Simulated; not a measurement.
# 3-layer honeycomb GeSe (AB) in a perpendicular field

What dipole does a perpendicular field induce in the 3-layer honeycomb GeSe (AB), and does the gap follow? A positive field points along +c.

Method: plane-wave DFT, PBE-D3(BJ), built-in PAW.

**1. Set-up**

The cell holds 6 atoms: 3 Se and 3 Ge. Cell: a = 3.670 Å, b = 3.670 Å, c = 28.450 Å, α = 90.0°, β = 90.0°, γ = 120.0°. Regions: layer 1: honeycomb GeSe, 2 atoms (1 Se and 1 Ge); layer 2: honeycomb GeSe, 2 atoms (1 Se and 1 Ge); layer 3: honeycomb GeSe, 2 atoms (1 Se and 1 Ge). Vacuum lies along c.

**2. Relaxation**

The starting cell is a guess, so the in-plane lattice and the atoms are relaxed first, with the slab cut off from its images along the normal. The program lengthens the vector along the normal by itself, so c and the volume that it reports differ from the typed ones.

input.yaml

```yaml
crystal:
  lattice:
    - [3.67, 0.0, 0.0]
    - [-1.835, 3.1783132319, 0.0]
    - [0.0, 0.0, 28.45]
  atoms:
    - { symbol: Se, position: [0.6666666667, 0.3333333333, 0.316344464] }
    - { symbol: Ge, position: [0.3333333333, 0.6666666667, 0.3673110721] }
    - { symbol: Se, position: [0.0, 0.0, 0.474516696] }
    - { symbol: Ge, position: [0.6666666667, 0.3333333333, 0.525483304] }
    - { symbol: Se, position: [0.6666666667, 0.3333333333, 0.6326889279] }
    - { symbol: Ge, position: [0.3333333333, 0.6666666667, 0.683655536] }
  periodic: [true, true, false]
kpoints:
  mp_grid: { grid: [12, 12, 1] }
hamiltonian:
  xc: pbe
  dispersion: d3bj
scf:
  occupations: { method: fermi_dirac, width: 0.05 }
  convergence: { dr2_threshold: 1.0e-09 }
relax:
  f_tol: 0.004
  max_steps: 90
  cell: {}
output:
  write_potential: true
  write_density: true
  volumetric_format: npy
```

On the command line:

```bash
$ dft run input.yaml --threads 4 --pin off --max-ram 6144MiB --backend cpu --events-out ev --progress --plain --runs-dir out
```

Numbers of over 12 decimals in the logs are rounded to 6 here.

Output:

```text
Warning: crystal.periodic: the lattice vector that does not repeat stood 0.000° off the slab's normal, 28.450 Å along it as the deck builds it. The run solves the slab on a vector along the normal, 44.700 Å long, with every atom where it was (on the deck's vector they left 18.00 Å outside them, and the widest stretch free of ions among them is 3.05 Å). A fractional position that the run reports is one of the run's ce [...]
Warning: relax.cell: scf.convergence.dr2_threshold = 1e-9 eV is looser than the 1.43471165307e-10 eV advised for a relaxation that steers and ends on the stress (1e-10 eV for each atom of the cell: 6, times the square of relax.cell.stress_2d_tol = 0.05 N/m over 20.4 Å (the atoms' height at the walk's start and 5 Å past either face), 2.445e-2 GPa, over a crystal's default 0.05). What an SCF threshold leaves in a stress goes as its square root, and in the free energy as the threshold itself, and one threshold admits the most on a small cell: [figures from the program's tests cut] Set scf.convergence.dr2_threshold to 1.43471165307e-10 eV or tighter. [rest of the remark cut]
crystal.periodic: the lattice vector that does not repeat stood 0.000° off the slab's normal, 28.450 Å along it as the deck builds it. The run solves the slab on a vector along the normal, 44.700 Å long, with every atom where it was (on the deck's vector they left 18.00 Å outside them, and the widest stretch free of ions among them is 3.05 Å). A fractional position that the run reports is one of the run's cell, which [...]
Engine: dft, aarch64-unknown-linux-gnu
Pseudopotentials: kind: paw
Pseudopotential: Se, paw, valence charge 16, recommended cutoff 420 eV (normal), Se.paw
Pseudopotential: Ge, paw, valence charge 14, recommended cutoff 420 eV (normal), Ge.paw
Functional definition: PBE
  parameter kappa = 0.804
  parameter beta = 0.066725
  exchange = pbe_x(kappa = kappa, mu = beta*pi^2/3)
  correlation = pbe_c(beta = beta)
Crystal: 6 atoms, lattice volume = 521.399 Å³
Basis set: ecut = 420 eV, 10145 PW (Γ), exchange–correlation on 50×50×600 points (8 copies of the dense FFT grid, shifted against one another)
Bands: 54, of which v1, the nominal top of the filled ones, is band 45 counted from 1 (44 counted from 0)
Symmetry: 6 space group operations
Space group: P3m1 (ITA 156), of the structure as read, at distance tolerance 8.0e-5 Å
k-points: 19 of 144 (time reversal used)
Non-local potential: Se, projectors of the file, l = 0: 2, l = 1: 2, l = 2: 3, l = 3: 1
Non-local potential: Ge, projectors of the file, l = 0: 2, l = 1: 2, l = 2: 3, l = 3: 1
PAW form: soft (Blöchl's): semilocal exchange-correlation on the pseudo side does not see the compensation charge
PAW one-centre angular grid: Se, 590 points (default); XC on 64 Gauss nodes
PAW one-centre angular grid: Ge, 590 points (default); XC on 64 Gauss nodes
Initial density: superposition of atomic densities (neutral atoms: chi_scale 0, normalization atom), corrected by the library's trained network
Initial wavefunctions: pseudopotential atomic-orbital guess
Functional: x = pbe(κ = 0.804, μ = 0.219515), c = pbe(β = 0.066725)
SCF iter   1: F=—  HF=-29294.697154 eV  |F-HF|=—  |Δ(HF+E_count)|=         —  Δρ=2.04e-3  dr2=3.99e-1  ethr=1.77e-3  ⟨swp⟩=10.8  Hψ=4807  notcnv=0  defer=9
preconditioner: auto → LDOS  [insulator: Δε(μ)=0.115 eV  Ē_g=8.819 eV  σ=0.050 eV  W_gap=0.51  n_scr=70 (ndim 8)  ℏωp=8.9 eV  f_vac=0.686  D(μ)=1.08/eV (n_scr^D=8)  ε∞_Penn≈2.0  β→1.0]
SCF iter   2: F=—  HF=-29294.691063 eV  |F-HF|=—  |Δ(HF+E_count)|=   6.09e-3  Δρ=2.33e-3  dr2=1.18e-1  ethr=4.44e-4  ⟨swp⟩=3.1  Hψ=1629  notcnv=0  defer=49
SCF iter   3: F=—  HF=-29294.668789 eV  |F-HF|=—  |Δ(HF+E_count)|=   2.23e-2  Δρ=4.95e-4  dr2=4.87e-3  ethr=1.31e-4  ⟨swp⟩=3.0  Hψ=1525  notcnv=0  defer=49
SCF iter   4: F=—  HF=-29294.669050 eV  |F-HF|=—  |Δ(HF+E_count)|=   2.61e-4  Δρ=4.64e-4  dr2=1.10e-2  ethr=5.41e-6  ⟨swp⟩=3.0  Hψ=1788  notcnv=0  defer=49
SCF iter   5: F=—  HF=-29294.667901 eV  |F-HF|=—  |Δ(HF+E_count)|=   1.15e-3  Δρ=1.17e-4  dr2=2.82e-4  ethr=5.41e-6  ⟨swp⟩=2.1  Hψ=1250  notcnv=0  defer=49
SCF iter   6: F=—  HF=-29294.667879 eV  |F-HF|=—  |Δ(HF+E_count)|=   2.16e-5  Δρ=4.33e-5  dr2=4.87e-5  ethr=3.14e-7  ⟨swp⟩=2.8  Hψ=1366  notcnv=0  defer=49
SCF iter   7: F=—  HF=-29294.667929 eV  |F-HF|=—  |Δ(HF+E_count)|=   5.00e-5  Δρ=2.44e-5  dr2=1.68e-5  ethr=5.41e-8  ⟨swp⟩=2.7  Hψ=1300  notcnv=0  defer=49
SCF iter   8: F=—  HF=-29294.667927 eV  |F-HF|=—  |Δ(HF+E_count)|=   2.43e-6  Δρ=9.76e-6  dr2=1.85e-6  ethr=1.87e-8  ⟨swp⟩=2.2  Hψ=1141  notcnv=0  defer=49
SCF iter   9: F=—  HF=-29294.667907 eV  |F-HF|=—  |Δ(HF+E_count)|=   1.95e-5  Δρ=3.00e-6  dr2=1.81e-7  ethr=2.06e-9  ⟨swp⟩=2.3  Hψ=1270  notcnv=0  defer=49
SCF iter  10: F=—  HF=-29294.667907 eV  |F-HF|=—  |Δ(HF+E_count)|=   3.21e-8  Δρ=5.92e-7  dr2=5.41e-9  ethr=2.01e-10  ⟨swp⟩=2.9  Hψ=1492  notcnv=0  defer=49
SCF iter  11: F=-29294.667907 eV  HF=-29294.667907 eV  |F-HF|=1.30e-9  |Δ(HF+E_count)|=   3.55e-9  Δρ=2.15e-7  dr2=3.62e-10  ethr=1.11e-12  ⟨swp⟩=10.2  Hψ=6468  notcnv=0
SCF 1 converged in 11 iterations: F = -29294.667907 eV  dr2 = 3.62e-10
  greatest PAW one-centre occupation: 1.000 electrons in one spin orbital (limit 2), on the Se atom at site 2 (counted from 0), in its partial waves of l = 2
relax step   1: F+E_penalty+E_count = -29294.66790713 eV  Δ(F+E_penalty+E_count) = +0.000e0 eV  max|allowed force component| = 6.200e-1 eV/Å  Δτ_max = 0.0000 Å  P = -0.046 N/m  Ω = 521.399 Å³  fix = [c, alpha, beta]  reactions: c -0.000 N/m  (11 SCF iters, accepted)
Crystal: 6 atoms, lattice volume = 523.575 Å³
Basis set: ecut = 420 eV, 10205 PW (Γ), exchange–correlation on 50×50×600 points (8 copies of the dense FFT grid, shifted against one another)
Initial density: handed on by an earlier stage of this run
Initial wavefunctions: those handed on with the density
iter 1 solved again at ethr=6.13e-5 eV; its pass at ethr=3.10e-3 eV (dr2=5.52e-2 eV) is discarded
SCF iter   1: F=—  HF=-29294.794938 eV  |F-HF|=—  |Δ(HF+E_count)|=         —  Δρ=4.07e-3  dr2=5.51e-2  ethr=6.13e-5  ⟨swp⟩=2.7  Hψ=5147  notcnv=0
preconditioner: auto → LDOS  [insulator: Δε(μ)=0.340 eV  Ē_g=8.915 eV  σ=0.050 eV  W_gap=0.94  n_scr=70 (ndim 8)  ℏωp=8.9 eV  f_vac=0.684  D(μ)=0.16/eV (n_scr^D=2)  ε∞_Penn≈2.0  β→1.0]
SCF iter   2: F=—  HF=-29294.801344 eV  |F-HF|=—  |Δ(HF+E_count)|=   6.41e-3  Δρ=1.26e-3  dr2=2.66e-2  ethr=6.12e-5  ⟨swp⟩=3.4  Hψ=1943  notcnv=0  defer=1
[...]
relax step   4: F+E_penalty+E_count = -29294.81131892 eV  Δ(F+E_penalty+E_count) = -6.849e-3 eV  max|allowed force component| = 3.356e-1 eV/Å  Δτ_max = 0.1525 Å  P = -0.534 N/m  Ω = 521.452 Å³  energy of the carried Pulay correction = -1.676e-6 eV  fix = [c, alpha, beta]  reactions: c -0.000 N/m  (12 SCF iters, accepted)
[...]
relax step   5: F+E_penalty+E_count = -29294.81921808 eV  Δ(F+E_penalty+E_count) = -7.899e-3 eV  max|allowed force component| = 6.826e-3 eV/Å  Δτ_max = 0.0263 Å  P = -0.189 N/m  Ω = 522.116 Å³  energy of the carried Pulay correction = -2.283e-5 eV  fix = [c, alpha, beta]  reactions: c -0.000 N/m  (11 SCF iters, accepted)
[...]
relax step   6: F+E_penalty+E_count = -29294.81940822 eV  Δ(F+E_penalty+E_count) = -1.901e-4 eV  max|allowed force component| = 7.550e-3 eV/Å  Δτ_max = 0.0075 Å  P = -0.167 N/m  Ω = 521.497 Å³  energy of the carried Pulay correction = -3.127e-6 eV  fix = [c, alpha, beta]  reactions: c -0.000 N/m  (9 SCF iters, accepted)
[...]
relax step   7: F+E_penalty+E_count = -29294.81965744 eV  Δ(F+E_penalty+E_count) = -2.492e-4 eV  max|allowed force component| = 1.456e-2 eV/Å  Δτ_max = 0.0172 Å  P = -0.058 N/m  Ω = 520.005 Å³  energy of the carried Pulay correction = +4.449e-5 eV  fix = [c, alpha, beta]  reactions: c -0.000 N/m  (9 SCF iters, accepted)
[...]
relax step   8: F+E_penalty+E_count = -29294.81971420 eV  Δ(F+E_penalty+E_count) = -5.676e-5 eV  max|allowed force component| = 8.366e-4 eV/Å  Δτ_max = 0.0069 Å  P = -0.002 N/m  Ω = 519.595 Å³  energy of the carried Pulay correction = +5.757e-5 eV  fix = [c, alpha, beta]  reactions: c -0.000 N/m  (9 SCF iters, accepted)
[...]
relax step   9: F+E_penalty+E_count = -29294.81972544 eV  Δ(F+E_penalty+E_count) = -1.124e-5 eV  max|allowed force component| = 2.120e-3 eV/Å  Δτ_max = 0.0062 Å  P = -0.001 N/m  Ω = 519.413 Å³  energy of the carried Pulay correction = +6.339e-5 eV  fix = [c, alpha, beta]  reactions: c -0.000 N/m  (9 SCF iters, accepted)
Initial wavefunctions: pseudopotential atomic-orbital guess (no wavefunctions were taken with the density)
iter 1 solved again at ethr=3.56e-7 eV; its pass at ethr=3.10e-3 eV (dr2=3.21e-4 eV) is discarded
SCF iter   1: F=—  HF=-29294.819668 eV  |F-HF|=—  |Δ(HF+E_count)|=         —  Δρ=1.76e-6  dr2=9.21e-9  ethr=3.56e-7  ⟨swp⟩=5.1  Hψ=8091  notcnv=0
eigensolver tolerance schedule: the retry pair's looser diagonalisation over-reported the residual by 34841.13 of it (diagonalisation noise at an unbounded share of the residual, at the tolerance the schedule requests for it); recorded, not acted on — ethr = c·dr2/N_el stays at c = 1.0e-1
preconditioner: auto → LDOS  [insulator: Δε(μ)=0.452 eV  Ē_g=8.901 eV  σ=0.050 eV  W_gap=0.98  n_scr=70 (ndim 8)  ℏωp=8.9 eV  f_vac=0.678  D(μ)=0.06/eV (n_scr^D=2)  ε∞_Penn≈2.0  β→1.0]
SCF iter   2: F=—  HF=-29294.819664 eV  |F-HF|=—  |Δ(HF+E_count)|=   4.81e-6  Δρ=1.57e-6  dr2=3.11e-8  ethr=1.02e-11  ⟨swp⟩=5.8  Hψ=3631  notcnv=0
SCF iter   3: F=—  HF=-29294.819664 eV  |F-HF|=—  |Δ(HF+E_count)|=   8.04e-9  Δρ=6.14e-7  dr2=1.57e-8  ethr=1.02e-11  ⟨swp⟩=2.7  Hψ=1942  notcnv=0
SCF iter   4: F=—  HF=-29294.819664 eV  |F-HF|=—  |Δ(HF+E_count)|=  5.75e-10  Δρ=3.02e-7  dr2=2.50e-9  ethr=1.02e-11  ⟨swp⟩=2.8  Hψ=1312  notcnv=0
SCF iter   5: F=-29294.819664 eV  HF=-29294.819664 eV  |F-HF|=5.53e-10  |Δ(HF+E_count)|=  4.29e-10  Δρ=1.21e-7  dr2=1.80e-10  ethr=1.11e-12  ⟨swp⟩=11.7  Hψ=7149  notcnv=0
SCF 10 converged in 5 iterations: F = -29294.819664 eV  dr2 = 1.80e-10
relax step  10: F+E_penalty+E_count = -29294.81966361 eV  Δ(F+E_penalty+E_count) = +6.183e-5 eV  max|allowed force component| = 2.124e-3 eV/Å  Δτ_max = 0.0000 Å  P = -0.000 N/m  Ω = 519.413 Å³  fix = [c, alpha, beta]  reactions: c -0.000 N/m  stress off target by 4.81e-4 N/m on what of the cell is left free  SCF on the basis re-selected at this cell (its energy is not comparable with the rows above)  (5 SCF iters)
basis re-selected at this cell: Δ(F+E_penalty+E_count) = +6.183e-5 eV, ΔP = +0.000 N/m vs the last step (what re-selecting the basis moved, of the pressure what is left beyond the Pulay correction that the steps carried, after the strain that the cell walked since its last selection, with what the two solves' SCF thresholds leave and, on support functions, any second-order correction that the steps lacked; it is no m [...]
WARN: The output density's exchange-correlation potential varies sharply where the density is thin. Do not read a vacuum level from v_tot or v_xc, or from such a field of the output density. On a cell that repeats whose density bears no net charge and no dipole along the vacuum's axis use v_es (v_loc + v_h of the components); under efield.dipole_correction with no amplitude use v_es + v_field, which holds any externa [...]
SCF converged after 5 iterations
Free energy (F): -29294.819664 eV
Harris-Foulkes:  -29294.819664 eV  (|F-HF|=5.53e-10)
Internal energy: -29294.818813 eV  (E = F + TS)
E sigma→0 (E₀):  -29294.819238 eV
Entropy (-TS):   -0.000851 eV (-0.142 meV/atom)
Fermi energy:    -4.331660 eV
--- Per-component energies (eV) ---
  E_band       = -2779.659876
  E_kinetic    = 682.627557
  E_local      = -434598.123647  (includes V_loc(G=0)·N_el)
  E_nonlocal   = -542.423107
  E_hartree    = 216210.711467
  E_xc         = -537.295037
  E_vxc        = -484.746022  (∫ρ·V_xc dr)
  E_paw        = -11780.631354  (= ΣΔE_a)
  E_vpaw       = -258.415285  (= ΣTr[D̂ρ^β])
  E_aug_tail   = -0.000865  (compensation charges beyond the density's cutoff)
  E_ewald      = 201271.906721
  E_disp       = -1.590548  (pairwise vdW)
  E_smearing   = -0.000851  (= −TS)
  E_closure    = 0.000000  (closes the sum)
  Σ components = -29294.819664   (vs F -29294.819664, Δ=0.00e0)
--- Forces (eV/Å), atoms counted from 1 ---
  atom   1  Se    -0.00000000    -0.00000000    -0.00171523
  atom   2  Ge     0.00000000    -0.00000000     0.00212367
  atom   3  Se     0.00000000    -0.00000000     0.00007295
  atom   4  Ge     0.00000000    -0.00000000    -0.00082870
  atom   5  Se     0.00000000    -0.00000000    -0.00062419
  atom   6  Ge    -0.00000000    -0.00000000     0.00097184
  max |Σ_I F_I| component: 3.41e-7 eV/Å
--- 2D stress c σ (N/m, compression-positive) ---
       -0.000481      -0.000000       0.000000
       -0.000000      -0.000481      -0.000000
        0.000000      -0.000000      -0.000000
  P = ½ c Tr σ = -0.0005 N/m
--- Band table (eV; the first three rows and the last of 19) ---
  k-point 0: bands = [... 41 lower, -6.0528, -5.4456, -5.4456, -4.7122, -3.8114, -3.1721, -2.1143, -1.7032, ... 5 higher]
  k-point 1: bands = [... 41 lower, -6.1309, -5.9902, -5.5781, -4.5673, -3.3707, -2.8001, -1.9674, -1.8672, ... 5 higher]
  k-point 2: bands = [... 41 lower, -6.5146, -5.9242, -5.8988, -4.6749, -3.3385, -2.8546, -2.1053, -1.7251, ... 5 higher]
  k-point 18: bands = [... 41 lower, -7.4956, -7.2469, -6.7513, -6.3837, -3.8149, -3.3328, -2.8659, -1.9635, ... 5 higher]
  the weakly bound empty levels are not read free of the cell's end (no_gap_told)
--- Relaxed structure (9 steps of the walk, 9 accepted, 1 SCFs on fresh bases) ---
  F+E_penalty+E_count = -29294.81966361 eV   max|allowed force component| = 2.124e-3 eV/Å   (the final SCF, on the basis selected at the relaxed cell)
  cell:  # Å, volume = 519.4132 Å³
    - [3.663004, -2.58893919005926e-19, 0]
    - [-1.831502, 3.172255, 0]
    - [0, 0, 44.6999999968]
  atoms:
    - { symbol: Se, position: [0.666667, 0.333333, 0.200139] }
    - { symbol: Ge, position: [0.333333, 0.666667, 0.232191] }
    - { symbol: Se, position: [-6.180269143625128e-18, 4.3175339846713375e-17, 0.295622] }
    - { symbol: Ge, position: [0.666667, 0.333333, 0.327877] }
    - { symbol: Se, position: [0.666667, 0.333333, 0.410601] }
    - { symbol: Ge, position: [0.333333, 0.666667, 0.442966] }
```

The job ended after 2.5 min (4 threads of Arm Neoverse V1, shared host; peak memory 1.1 GiB).

Relaxation path:

| step | energy less that of the first step (eV) | largest force component (eV/Å) | volume (Å³) |
| --- | --- | --- | --- |
| 1 | 0.0000 | 0.6200 | 521.40 |
| 2 | -0.1265 | 0.3069 | 523.57 |
| 3 | -0.1366 | 0.3000 | 523.37 |
| 4 | -0.1434 | 0.3356 | 521.45 |
| 5 | -0.1513 | 0.0068 | 522.12 |
| 6 | -0.1515 | 0.0076 | 521.50 |
| 7 | -0.1518 | 0.0146 | 520.00 |
| 8 | -0.1518 | 0.0008 | 519.60 |
| 9 | -0.1518 | 0.0021 | 519.41 |
| 10* | -0.1518 | 0.0021 | 519.41 |

Relaxation steps marked * repeat the geometry before them on a plane-wave basis chosen anew for their cell, so energy and pressure can jump there.

Forces are held to the 6 operations that the run works with; a distortion that breaks them can't arise in this run.

```
cell as run  before  after  change
      a (Å)   3.670  3.663  -0.2 %
      b (Å)   3.670  3.663  -0.2 %
```

The atoms that moved most (Å, along periodic axes as changes of fractional coordinates times the final cell, across vacuum about the mean position):

```
atom     dx     dy      dz  length
 Se5  0.000  0.000   0.354   0.354
 Ge6  0.000  0.000   0.351   0.351
 Ge4  0.000  0.000  -0.294   0.294
 Se3  0.000  0.000  -0.286   0.286
 Ge2  0.000  0.000  -0.071   0.071
 Se1  0.000  0.000  -0.054   0.054
```

Final coordinates:

```xyz
6
Lattice="3.6630 0.0000 0.0000 -1.8315 3.1723 0.0000 0.0000 0.0000 44.7000" Properties=species:S:1:pos:R:3
Se    1.8315    1.0574    8.9462
Ge    0.0000    2.1148   10.3789
Se    0.0000    0.0000   13.2143
Ge    1.8315    1.0574   14.6561
Se    1.8315    1.0574   18.3539
Ge    0.0000    2.1148   19.8006
```

This step gave:

* energy at zero smearing: -29294.8192 eV

The lattice constant a goes from 3.670 to 3.663 Å.

(Part 1 of 3 ends here.)

[Logs are printed without paths, hosts, clocks, repeated set-up lines and the standing remarks that a program may print on its own settings, such as how far it seeks lower states.]

[Hosts, paths, dates, database ids (printed as entryN), source tags and the programs' standing remarks are cut or masked in the printed files.]

[Maps of the electrostatic potential energy from the program leave out the sawtooth potential of an applied field or a dipole correction, so their vacuum need not be flat; planar profiles and work functions include it.]
